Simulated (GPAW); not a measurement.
Entries from a set of simulations; values are calculated unless marked as measured.

```xyz
17
Lattice="9.000 0.000 0.000 0.000 9.000 0.000 0.000 0.000 37.000" Properties=species:S:1:pos:R:3 subject="A Ti chain with a Zn atom bridging one bond: relaxation, then transmission at several levels" method="GPAW LCAO, PAW setups; Landauer transmission from Green's functions with principal layers (ASE), zero bias (and 2 further levels or steps)" program="GPAW 26.7.0" settings_of_one_run="DZP basis, PBE, grid spacing 0.2 Å, smearing width 0.1 eV, energies (-2, 2, 0.025) eV, broadening 0.0001 eV, 1×1×2 SCF mesh, 10 k-points along the leads, period 11.5 Å, temperature 300 K, bias (0.1, 0.2, 0.5, 1, 1.5, 2) V" cost="7 runs, 1.9 h in all on 1 thread of Intel Xeon Platinum 8375C at 2.90GHz (Ice Lake), shared host (the runs of this entry)" notes="The leads kept an estimated spacing and the cell its length, so the junction may be under some tension or compression. The geometry comes from the orbital basis, which tends to overbind, and kept the symmetry of the start, so a structure of lower symmetry may lie lower. The run had no spin polarisation, so a magnetic state, which chains and small molecules with open shells often have, wasn’t tested. The currents use the zero-bias T(E) throughout, which holds only while the bias is small against the distance to the nearest feature. Within about eight thermal energies of the Fermi level ln T(E) bends sharply from one computed energy to the next, or the lead’s channel count changes, so the thermal averages, above all the thermopower, rest on an interpolation that may be rough." conductance="1.76 G₀" transmission_at_the_fermi_level_mean_of_the_spins="1.55"
Ti    4.500    4.500    1.150
Ti    4.500    4.500    3.450
Ti    4.500    4.500    5.750
Ti    4.500    4.500    8.050
Ti    4.500    4.500   10.350
Ti    4.500    4.500   12.650
Ti    4.500    4.500   14.950
Ti    3.555    4.500   16.955
Zn    5.673    4.500   18.500
Ti    3.555    4.500   20.045
Ti    4.500    4.500   22.050
Ti    4.500    4.500   24.350
Ti    4.500    4.500   26.650
Ti    4.500    4.500   28.950
Ti    4.500    4.500   31.250
Ti    4.500    4.500   33.550
Ti    4.500    4.500   35.850
```

[Logs are printed without paths, hosts, clocks, repeated set-up lines and the standing remarks that a program may print on its own settings, such as how far it seeks lower states.]

[Hosts, paths, dates, database ids (printed as entryN), source tags and the programs' standing remarks are cut or masked in the printed files.]
